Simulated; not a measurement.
**HfGe (model cell, started as wurtzite): phonon inputs changed**

Wanted: the effect of changed and faulty phonon settings on HfGe (model cell, started as wurtzite).

Main program and level: unnamed code; DFT PBEsol, scalar-relativistic, plane waves, norm-conserving pseudopotentials.

The structure was built from a prototype and need not be the compound's stable phase.

## Step 1: The structure

It takes space group P6_3/mmc (No. 194, hexagonal). Conventional cell: a = 4.583 Å, b = 4.583 Å, c = 5.277 Å, α = 90.00°, β = 90.00°, γ = 120.00°. Nearest to Hf lie 5 Ge at 2.64 to 2.65 Å. Nearest to Ge lie 5 Hf at 2.64 to 2.65 Å. Farther neighbours are not listed.

## Step 2: Zone-centre response

The cell comes from relaxations at this level that are not shown. The zone centre is the only wavevector solved here; it holds the modes that light can see, as far as symmetry allows. No field response is asked, since the mesh shows no gap.

File input.yaml:

```yaml
crystal:
  lattice:
    - [4.5826278453, -3.1801e-06, 0.0]
    - [-2.2913111686, 3.9686737202, 0.0]
    - [0.0, 0.0, 5.2774538066]
  atoms:
    - { symbol: Hf, position: [0.3333333333, 0.6666666667, -0.0625] }
    - { symbol: Hf, position: [0.6666666667, 0.3333333333, 0.4375] }
    - { symbol: Ge, position: [0.3333333333, 0.6666666667, 0.4375] }
    - { symbol: Ge, position: [0.6666666667, 0.3333333333, 0.9375] }
kpoints:
  mp_grid: { grid: [12, 12, 8] }
hamiltonian:
  xc: pbesol
  pseudopotentials: { kind: nc }
scf:
  occupations: { method: methfessel_paxton, width: 0.2 }
output:
  eigenvalues: true
phonons:
  method: dfpt
```

Command:

```
> dft run input.yaml --threads 4 --pin off --max-ram 7168MiB --backend cpu --events-out ev --progress --plain --runs-dir out
```

Numbers of over 12 decimals in the logs are rounded to 6 here.

The log of the run:

```text
Engine: dft, aarch64-unknown-linux-gnu
Pseudopotentials: kind: nc
Pseudopotential: Hf, nc, valence charge 12, recommended cutoff 789.130201 eV (normal), Hf.nc.paw (PseudoDojo's, or run here from an input of PseudoDojo's: the run reads no file of this project's for it)
Pseudopotential: Ge, nc, valence charge 14, recommended cutoff 1061.244064 eV (normal), Ge.nc.paw (PseudoDojo's, or run here from an input of PseudoDojo's: the run reads no file of this project's for it)
Functional definition: PBEsol
  exchange = pbesol_x
  correlation = pbesol_c
Crystal: 4 atoms, lattice volume = 95.981 Å³
Basis set: ecut = 1061.244064 eV, 7433 PW (Γ), exchange–correlation on 100×100×128 points (8 copies of the dense FFT grid, shifted against one another)
Bands: 32, of which v1, the nominal top of the filled ones, is band 26 counted from 1 (25 counted from 0)
Symmetry: 24 space group operations
k-points: 320 of 1152 (irreducible under 2 space group operations, time reversal used)
Non-local potential: Hf, projectors of the file, l = 0: 2, l = 1: 2, l = 2: 2, l = 3: 2
Non-local potential: Ge, projectors of the file, l = 0: 2, l = 1: 2, l = 2: 2
Initial density: superposition of atomic densities (chi_scale 0.1, normalization cell, long waves kept (reshape's long-wave potential 0.00 eV rms))
Initial wavefunctions: pseudopotential atomic-orbital guess
Functional: x = pbesol(κ = 0.804, μ = 0.123457), c = pbesol(β = 0.046)
SCF iter   1: F=—  HF=-7924.603616 eV  |F-HF|=—  |Δ(HF+E_count)|=         —  Δρ=4.80e-2  dr2=1.77e0  ethr=3.10e-3  ⟨swp⟩=6.4  Hψ=45362  notcnv=0
preconditioner: auto → Kerker (q_TF=auto, 2.463 Å⁻¹)  [metal: Δε(μ)=0.037 eV  Ē_g=16.127 eV  σ=0.200 eV  W_gap=0.15  n_scr=22 (ndim 8)  ℏωp=22.7 eV  f_vac=0.001  D(μ)=0.48/eV (n_scr^D=0)]
SCF iter   2: F=—  HF=-7924.136064 eV  |F-HF|=—  |Δ(HF+E_count)|=   4.68e-1  S|Δr|=    0.00e0  Δρ=2.70e-2  dr2=7.05e-1  ethr=3.10e-3  ⟨swp⟩=1.5  Hψ=14507  notcnv=0  defer=6
SCF iter   3: F=—  HF=-7923.957679 eV  |F-HF|=—  |Δ(HF+E_count)|=   1.78e-1  S|Δr|=    0.00e0  Δρ=8.97e-3  dr2=8.12e-2  ethr=1.36e-3  ⟨swp⟩=2.0  Hψ=16941  notcnv=0  defer=8
SCF iter   4: F=—  HF=-7923.946012 eV  |F-HF|=—  |Δ(HF+E_count)|=   1.17e-2  S|Δr|=    0.00e0  Δρ=8.39e-3  dr2=3.01e-2  ethr=1.56e-4  ⟨swp⟩=2.9  Hψ=17968  notcnv=0  defer=6
SCF iter   5: F=—  HF=-7923.933582 eV  |F-HF|=—  |Δ(HF+E_count)|=   1.24e-2  S|Δr|=    0.00e0  Δρ=1.21e-3  dr2=1.91e-3  ethr=5.80e-5  ⟨swp⟩=2.3  Hψ=17053  notcnv=0  defer=76
SCF iter   6: F=—  HF=-7923.933545 eV  |F-HF|=—  |Δ(HF+E_count)|=   3.71e-5  S|Δr|=    0.00e0  Δρ=4.55e-4  dr2=2.04e-4  ethr=3.67e-6  ⟨swp⟩=2.2  Hψ=16182  notcnv=0  defer=87
SCF iter   7: F=—  HF=-7923.933569 eV  |F-HF|=—  |Δ(HF+E_count)|=   2.40e-5  S|Δr|=    0.00e0  Δρ=5.72e-5  dr2=4.15e-6  ethr=3.93e-7  ⟨swp⟩=2.5  Hψ=16604  notcnv=0  defer=87
SCF iter   8: F=—  HF=-7923.933475 eV  |F-HF|=—  |Δ(HF+E_count)|=   9.35e-5  S|Δr|=    0.00e0  Δρ=1.14e-5  dr2=1.59e-7  ethr=7.99e-9  ⟨swp⟩=2.7  Hψ=19032  notcnv=0  defer=399
SCF iter   9: F=—  HF=-7923.933475 eV  |F-HF|=—  |Δ(HF+E_count)|=   1.74e-8  S|Δr|=    0.00e0  Δρ=3.89e-6  dr2=9.68e-9  ethr=3.07e-10  ⟨swp⟩=2.7  Hψ=18709  notcnv=0  defer=399
SCF iter  10: F=—  HF=-7923.933475 eV  |F-HF|=—  |Δ(HF+E_count)|=   3.92e-9  S|Δr|=    0.00e0  Δρ=9.71e-7  dr2=7.87e-10  ethr=1.86e-11  ⟨swp⟩=2.6  Hψ=18803  notcnv=0  defer=399
SCF iter  11: F=—  HF=-7923.933475 eV  |F-HF|=—  |Δ(HF+E_count)|=  1.18e-11  S|Δr|=    0.00e0  Δρ=1.49e-7  dr2=1.79e-11  ethr=1.51e-12  ⟨swp⟩=2.6  Hψ=18737  notcnv=0  defer=399
SCF iter  12: F=-7923.933475 eV  HF=-7923.933475 eV  |F-HF|=9.09e-13  |Δ(HF+E_count)|=  5.46e-11  S|Δr|=    0.00e0  Δρ=3.08e-8  dr2=8.56e-13  ethr=1.00e-12  ⟨swp⟩=15.3  Hψ=66790  notcnv=0
SCF 1 converged in 12 iterations: F = -7923.933475 eV  dr2 = 8.56e-13
DFPT response loops at Γ: preconditioner auto → Kerker (q_TF=auto, 2.463 Å⁻¹) (partly filled bands, converged f_vac=0.037); β = 1.00, the filter's whole step (`scf.mixing.beta` (0.50) is not read by the response loops under this deck's `scf.mixing.preconditioner`; to damp them name `kerker` or `kerker_dos`, under which they read `scf.mixing.beta`, and type it under 1.00, their step now; both keys bind the ground state too); Broyden in place of MSR1
SCF converged after 12 iterations
Stability not checked: this state was not tested for a lower state beside it, because cold or Methfessel-Paxton smearing, or corrected tetrahedra, fill the levels in a way that the test cannot read (fill_not_monotonic; see scf.lower_state_search)
Free energy (F): -7923.933475 eV
Harris-Foulkes:  -7923.933475 eV  (|F-HF|=9.09e-13)
Internal energy: -7923.933940 eV  (E = F + TS)
E sigma→0 (E₀):  -7923.933592 eV
Entropy (-TS):   0.000464 eV (0.116 meV/atom)
Fermi energy:    10.403865 eV
--- Per-component energies (eV) ---
  E_band       = -601.819987
  E_kinetic    = 4424.630287
  E_local      = -5565.739431  (includes V_loc(G=0)·N_el)
  E_nonlocal   = -2415.392579
  E_hartree    = 2119.868702
  E_xc         = -1945.574892
  E_vxc        = -1285.055668  (∫ρ·V_xc dr)
  E_ewald      = -4541.726027
  E_smearing   = 0.000464  (= −TS)
  E_closure    = 0.000000  (closes the sum)
  Σ components = -7923.933475   (vs F -7923.933475, Δ=0.00e0)
--- Band table (eV; the first three rows and the last of 320) ---
  k-point 0: bands = [... 22 lower, 8.4961, 8.8044, 8.8044, 10.8317, 10.8317, 11.8282, 13.2458, 13.2504, ... 2 higher]
  k-point 1: bands = [... 22 lower, 8.4515, 8.6953, 8.6953, 11.0580, 11.0580, 11.2624, 12.9302, 13.3549, ... 2 higher]
  k-point 2: bands = [... 22 lower, 8.3502, 8.4845, 8.4845, 10.0123, 11.6079, 11.6079, 12.9982, 13.5462, ... 2 higher]
  k-point 319: bands = [... 22 lower, 8.4358, 8.4358, 9.2342, 9.2342, 11.5127, 11.5127, 12.9362, 12.9362, ... 2 higher]
--- Phonons (Γ-DFPT): 4 representative perturbations + reference, on 320 of 1152 k-points (Σ response iterations 13) ---
  k mesh reduced under 2 symmetry operations, with k and −k counted as one. Each operation leaves every solved perturbation unchanged. A smaller set is not used because it would not reduce the number of displacements times k-points to solve
  ASR residual: 2.107e-4 → 0.000e0 eV/Å²; symmetrization residual: 3.153e-4 eV/Å²
  ASR residual per site (eV/Å²): 2.11e-4 2.11e-4 1.64e-4 1.64e-4
  Γ frequencies (cm⁻¹): 0.00 0.00 0.00 78.59 84.90 84.90 211.22 211.22 215.57 215.57 217.67 254.85
  non-analytic LO–TO correction: not included (Born effective charges unavailable; polar crystals: no LO–TO splitting at Γ)
```

Run time: 8.2 min. Hardware: 4 threads of Arm Neoverse V1, shared host; peak memory 4.3 GiB.

Numbers from this step:

```yaml
volume_per_atom: 24.00 Å³
gap_on_the_k_mesh: 0 eV
sum_rule_residual_before_enforcement: 2.11e-4 eV/Å²
point_group: 6/mmm
highest_optical_mode_at_the_zone_centre_no_lo_to_term: 254.8 cm⁻¹
lowest_optical_zone_centre_mode: 78.59 cm⁻¹
```

Patterns of degenerate modes are one choice out of their space. Modes at Γ, with each element's share of the kinetic energy:

```csv
mode,frequency (cm⁻¹),symmetry,Hf %,Ge %
1,0.0,acoustic,71,29
2,0.0,acoustic,71,29
3,0.0,acoustic,71,29
4,78.6,B1g,76,24
5,84.9,E2g,78,22
6,84.9,E2g,78,22
7,211.2,E2g,22,78
8,211.2,E2g,22,78
9,215.6,E1u,29,71
10,215.6,E1u,29,71
11,217.7,A2u,29,71
12,254.8,B1g,24,76
```

Displacements in mode 4 (78.6 cm⁻¹), the largest set to 1:
```
Hf1  0.00  0.00  1.00
Hf2  0.00  0.00 -1.00
Ge3  0.00  0.00  0.88
Ge4  0.00  0.00 -0.88
```

Displacements in mode 6 (84.9 cm⁻¹), the largest set to 1:
```
Hf1  0.00 -1.00  0.00
Hf2  0.00  1.00  0.00
Ge3  0.00  0.83  0.00
Ge4  0.00 -0.83  0.00
```

Before it was imposed, the acoustic sum rule was missed by 2.1e-4 eV/Å². Small misses are needed for a sound result but don't prove that mesh and cutoff are converged. The lowest optical mode is real, 78.6 cm⁻¹.

## Step 3: Test: three SCF iterations

The change under test: three SCF iterations. The ground state may not be reached.

input.yaml: that of step 2 with these lines changed.

```diff
@@ -17,2 +17,3 @@
   occupations: { method: methfessel_paxton, width: 0.2 }
+  max_iter: 3
 output:
```

The log of the run:

```text
Engine: dft, aarch64-unknown-linux-gnu
Pseudopotentials: kind: nc
Pseudopotential: Hf, nc, valence charge 12, recommended cutoff 789.130201 eV (normal), Hf.nc.paw (PseudoDojo's, or run here from an input of PseudoDojo's: the run reads no file of this project's for it)
Pseudopotential: Ge, nc, valence charge 14, recommended cutoff 1061.244064 eV (normal), Ge.nc.paw (PseudoDojo's, or run here from an input of PseudoDojo's: the run reads no file of this project's for it)
Functional definition: PBEsol
  exchange = pbesol_x
  correlation = pbesol_c
Crystal: 4 atoms, lattice volume = 95.981 Å³
Basis set: ecut = 1061.244064 eV, 7433 PW (Γ), exchange–correlation on 100×100×128 points (8 copies of the dense FFT grid, shifted against one another)
Bands: 32, of which v1, the nominal top of the filled ones, is band 26 counted from 1 (25 counted from 0)
Symmetry: 24 space group operations
k-points: 320 of 1152 (irreducible under 2 space group operations, time reversal used)
Non-local potential: Hf, projectors of the file, l = 0: 2, l = 1: 2, l = 2: 2, l = 3: 2
Non-local potential: Ge, projectors of the file, l = 0: 2, l = 1: 2, l = 2: 2
Initial density: superposition of atomic densities (chi_scale 0.1, normalization cell, long waves kept (reshape's long-wave potential 0.00 eV rms))
Initial wavefunctions: pseudopotential atomic-orbital guess
Functional: x = pbesol(κ = 0.804, μ = 0.123457), c = pbesol(β = 0.046)
SCF iter   1: F=—  HF=-7924.610017 eV  |F-HF|=—  |Δ(HF+E_count)|=         —  Δρ=4.83e-2  dr2=1.79e0  ethr=3.10e-3  ⟨swp⟩=7.9  Hψ=124945  notcnv=0
preconditioner: auto → Kerker (q_TF=auto, 2.463 Å⁻¹)  [metal: Δε(μ)=0.037 eV  Ē_g=16.127 eV  σ=0.200 eV  W_gap=0.15  n_scr=22 (ndim 8)  ℏωp=22.7 eV  f_vac=0.001  D(μ)=0.48/eV (n_scr^D=0)]
SCF iter   2: F=—  HF=-7924.146559 eV  |F-HF|=—  |Δ(HF+E_count)|=   4.63e-1  S|Δr|=    0.00e0  Δρ=2.57e-2  dr2=6.62e-1  ethr=3.10e-3  ⟨swp⟩=6.6  Hψ=81967  notcnv=0
SCF iter   3: F=—  HF=-7923.951422 eV  |F-HF|=—  |Δ(HF+E_count)|=   1.95e-1  S|Δr|=    0.00e0  Δρ=5.76e-3  dr2=7.18e-2  ethr=1.27e-3  ⟨swp⟩=7.1  Hψ=82182  notcnv=0
Error: did not converge after 3 iterations: dr2 = 7.18e-2 (threshold 1.00e-11), under the density mixer `msr1`, which `scf.mixing.algorithm: auto` chose by the deck's other keys (type `scf.mixing.algorithm: msr1` to keep it); raise `scf.max_iter`, which need not help a stalled SCF, or adjust the mixing (`scf.mixing`) or, under a smearing, its width (`scf.occupations.width`, in either direction: another width is another result); this SCF holds its density and magnetisation to the symmetry operations that it keeps, and cannot end on a state that breaks one of them: if the state sought breaks one, re-run with `crystal.symmetry.detect: [rest of the remark cut]
```

Elapsed: 57 s, on 4 threads; peak memory 2.1 GiB.

The run stopped without converging, so none of its numbers is a property of the system.

The fault put into the input: too few SCF iterations.

## Step 4: Test: SCF threshold 1e-07 eV

The change under test: SCF threshold 1e-07 eV. Left out, the threshold of a response run is 1e-10 eV or tighter, since second derivatives need a tighter ground state than energies do; the typed value is looser. Against the base run the input also has a 2×2×2 q mesh.

input.yaml, the sections that differ from step 3:

```yaml
scf:
  occupations: { method: methfessel_paxton, width: 0.2 }
  convergence: { dr2_threshold: 1.0e-07 }
phonons:
  method: dfpt
  qmesh: [2, 2, 2]
  temperatures: { t_max: 1000, t_step: 50 }
  qpath:
    path:
      - [[0.0, 0.0, 0.0], [0.5, 0.0, 0.0], [0.33333333, 0.33333333, 0.0], [0.0, 0.0, 0.0], [0.0, 0.0, 0.5], [0.5, 0.0, 0.5], [0.33333333, 0.33333333, 0.5], [0.0, 0.0, 0.5]]
      - [[0.5, 0.0, 0.5], [0.5, 0.0, 0.0]]
      - [[0.33333333, 0.33333333, 0.5], [0.33333333, 0.33333333, 0.0]]
    npoints: 10
# crystal, kpoints, hamiltonian, output: as in step 3
```

The log of the run:

```text
Warning: phonons: the dynamical matrix that this run interpolates holds no multipole term above the dipole-dipole one, and a site of this crystal is no centre of inversion, so its interpolated transverse optical and acoustic branches and sound speeds can stay off near Gamma, and the density of states and the thermodynamics with them. What a run solves at a wave vector of phonons.qpoints, Gamma apart, where the deck admits one, is free of this, and under fd what a larger phonons.supercell samples
Engine: dft, aarch64-unknown-linux-gnu
Pseudopotentials: kind: nc
Pseudopotential: Hf, nc, valence charge 12, recommended cutoff 789.130201 eV (normal), Hf.nc.paw (PseudoDojo's, or run here from an input of PseudoDojo's: the run reads no file of this project's for it)
Pseudopotential: Ge, nc, valence charge 14, recommended cutoff 1061.244064 eV (normal), Ge.nc.paw (PseudoDojo's, or run here from an input of PseudoDojo's: the run reads no file of this project's for it)
Functional definition: PBEsol
  exchange = pbesol_x
  correlation = pbesol_c
Crystal: 4 atoms, lattice volume = 95.981 Å³
Basis set: ecut = 1061.244064 eV, 7433 PW (Γ), exchange–correlation on 100×100×128 points (8 copies of the dense FFT grid, shifted against one another)
Bands: 32, of which v1, the nominal top of the filled ones, is band 26 counted from 1 (25 counted from 0)
Symmetry: 24 space group operations
k-points: 95 of 1152
Non-local potential: Hf, projectors of the file, l = 0: 2, l = 1: 2, l = 2: 2, l = 3: 2
Non-local potential: Ge, projectors of the file, l = 0: 2, l = 1: 2, l = 2: 2
Initial density: superposition of atomic densities (chi_scale 0.1, normalization cell, long waves kept (reshape's long-wave potential 0.00 eV rms))
Initial wavefunctions: pseudopotential atomic-orbital guess
Functional: x = pbesol(κ = 0.804, μ = 0.123457), c = pbesol(β = 0.046)
SCF iter   1: F=—  HF=-7924.603771 eV  |F-HF|=—  |Δ(HF+E_count)|=         —  Δρ=4.80e-2  dr2=1.77e0  ethr=3.10e-3  ⟨swp⟩=6.3  Hψ=13386  notcnv=0
preconditioner: auto → Kerker (q_TF=auto, 2.463 Å⁻¹)  [metal: Δε(μ)=0.037 eV  Ē_g=16.127 eV  σ=0.200 eV  W_gap=0.15  n_scr=22 (ndim 8)  ℏωp=22.7 eV  f_vac=0.001  D(μ)=0.48/eV (n_scr^D=0)]
SCF iter   2: F=—  HF=-7924.136815 eV  |F-HF|=—  |Δ(HF+E_count)|=   4.67e-1  S|Δr|=    0.00e0  Δρ=2.69e-2  dr2=7.03e-1  ethr=3.10e-3  ⟨swp⟩=1.6  Hψ=4391  notcnv=0  defer=3
SCF iter   3: F=—  HF=-7923.956985 eV  |F-HF|=—  |Δ(HF+E_count)|=   1.80e-1  S|Δr|=    0.00e0  Δρ=8.71e-3  dr2=7.98e-2  ethr=1.35e-3  ⟨swp⟩=2.0  Hψ=5040  notcnv=0  defer=4
SCF iter   4: F=—  HF=-7923.944128 eV  |F-HF|=—  |Δ(HF+E_count)|=   1.29e-2  S|Δr|=    0.00e0  Δρ=7.76e-3  dr2=2.66e-2  ethr=1.53e-4  ⟨swp⟩=2.8  Hψ=5314  notcnv=0  defer=3
SCF iter   5: F=—  HF=-7923.933740 eV  |F-HF|=—  |Δ(HF+E_count)|=   1.04e-2  S|Δr|=    0.00e0  Δρ=1.56e-3  dr2=2.20e-3  ethr=5.11e-5  ⟨swp⟩=2.4  Hψ=5344  notcnv=0  defer=27
SCF iter   6: F=—  HF=-7923.933554 eV  |F-HF|=—  |Δ(HF+E_count)|=   1.86e-4  S|Δr|=    0.00e0  Δρ=4.80e-4  dr2=2.20e-4  ethr=4.24e-6  ⟨swp⟩=2.6  Hψ=5458  notcnv=0  defer=31
SCF iter   7: F=—  HF=-7923.933573 eV  |F-HF|=—  |Δ(HF+E_count)|=   1.84e-5  S|Δr|=    0.00e0  Δρ=6.88e-5  dr2=4.83e-6  ethr=4.22e-7  ⟨swp⟩=2.2  Hψ=4732  notcnv=0  defer=32
SCF iter   8: F=—  HF=-7923.933475 eV  |F-HF|=—  |Δ(HF+E_count)|=   9.74e-5  S|Δr|=    0.00e0  Δρ=7.71e-6  dr2=5.83e-8  ethr=1.92e-10  ⟨swp⟩=18.0  Hψ=32351  notcnv=0
SCF iter   9: F=-7923.933475 eV  HF=-7923.933475 eV  |F-HF|=3.58e-9  |Δ(HF+E_count)|=   6.25e-8  S|Δr|=    0.00e0  Δρ=1.88e-6  dr2=3.94e-9  ethr=1.12e-10  ⟨swp⟩=8.0  Hψ=22285  notcnv=0
SCF 1 converged in 9 iterations: F = -7923.933475 eV  dr2 = 3.94e-9
[...]
eigensolver tolerance schedule: the retry pair's looser diagonalisation over-reported the residual by 8454.85 of it (diagonalisation noise at 0.19 of the residual, at the tolerance the schedule requests for it); recorded, not acted on — ethr = c·dr2/N_el stays at c = 1.0e-1
[...]
SCF 2 converged in 2 iterations: F = -7923.933475 eV  dr2 = 2.44e-9
phonons: the bands overlap, so this run is a metal and interpolates without the dipole-dipole term. If the crystal is really an insulator or semiconductor, its LO-TO splitting is missing
NSCF: frozen V_eff on 95 k-points
NSCF: frozen V_eff on 370 k-points
DFPT response loops at q = (0, 0, 0) (fractional): preconditioner auto → Kerker (q_TF=auto, 2.463 Å⁻¹) (partly filled bands, converged f_vac=0.037); β = 1.00, the filter's whole step (`scf.mixing.beta` (0.50) is not read by the response loops under this deck's `scf.mixing.preconditioner`; to damp them name `kerker` or `kerker_dos`, under which they read `scf.mixing.beta`, and type it under 1.00, their step now; both keys bind the ground state too); Broyden in place of MSR1
the response loops of the zone centre start from zero, take more passes and end by a threshold: the memory limit or budget leaves too little room for the subspace of the ground state's own states beside the solves, or none could be made (phonons.method)
NSCF: frozen V_eff on 740 k-points
DFPT response loops at q = (0, 0, -0.5) (fractional): mixed as the last ones told, above
phonons.qmesh, q = [0.0000, 0.0000, -0.5000]: its response loops start from zero, take more passes and end by a threshold: the memory limit or budget leaves too little room for the subspace of the ground state's own states beside the solves, or none could be made (phonons.method)
NSCF: frozen V_eff on 740 k-points
DFPT response loops at q = (0, -0.5, 0) (fractional): mixed as the last ones told, above
phonons.qmesh, q = [0.0000, -0.5000, 0.0000]: its response loops start from zero, take more passes and end by a threshold: the memory limit or budget leaves too little room for the subspace of the ground state's own states beside the solves, or none could be made (phonons.method)
```

It took 34 min on 4 threads; peak memory 6.5 GiB.

The run was cut off at the time limit after its SCF cycle had converged; no result of it is taken.

The program's message: “Warning: phonons: the dyna”

[end of part 1 of 2]

[Logs are printed without paths, hosts, clocks, repeated set-up lines and the standing remarks that a program may print on its own settings, such as how far it seeks lower states.]

[Hosts, paths, dates, database ids (printed as entryN), source tags and the programs' standing remarks are cut or masked in the printed files.]
